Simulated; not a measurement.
Records of electronic-structure calculations.

```
The perfect Rh wire along [110], 7 atoms a period
1.0
    10.63000    0.00000    0.00000
     0.00000   12.21600    0.00000
     0.00000    0.00000    2.59563
Rh
7
Direct
  0.50000 0.29001 0.00000
  0.50000 0.50002 0.00000
  0.31980 0.39307 0.50000
  0.31980 0.60697 0.50000
  0.68020 0.39307 0.50000
  0.68020 0.60697 0.50000
  0.50000 0.71003 0.00000
# method: DFT PBE, plane waves, PAW; relaxation of a wire's period; PAW set soft_1 (and 1 further level or step)
# program: unnamed code
# settings of one run: cutoff 420 eV, 1×1×30 k-mesh, Fermi-Dirac occupations, smearing width 0.05 eV, PAW set soft 1
# cost: 2 runs, 75 s in all on 4 threads of Arm Neoverse V1, shared host (the runs of this entry)
# notes: Values taken over the cell’s volume include its vacuum.
# cell length, PBE: 2.596 Å
# ballistic conductance by band crossings, a lower bound, PBE: 16 G₀
```

[Logs are printed without paths, hosts, clocks, repeated set-up lines and the standing remarks that a program may print on its own settings, such as how far it seeks lower states.]

[Hosts, paths, dates, database ids (printed as entryN), source tags and the programs' standing remarks are cut or masked in the printed files.]
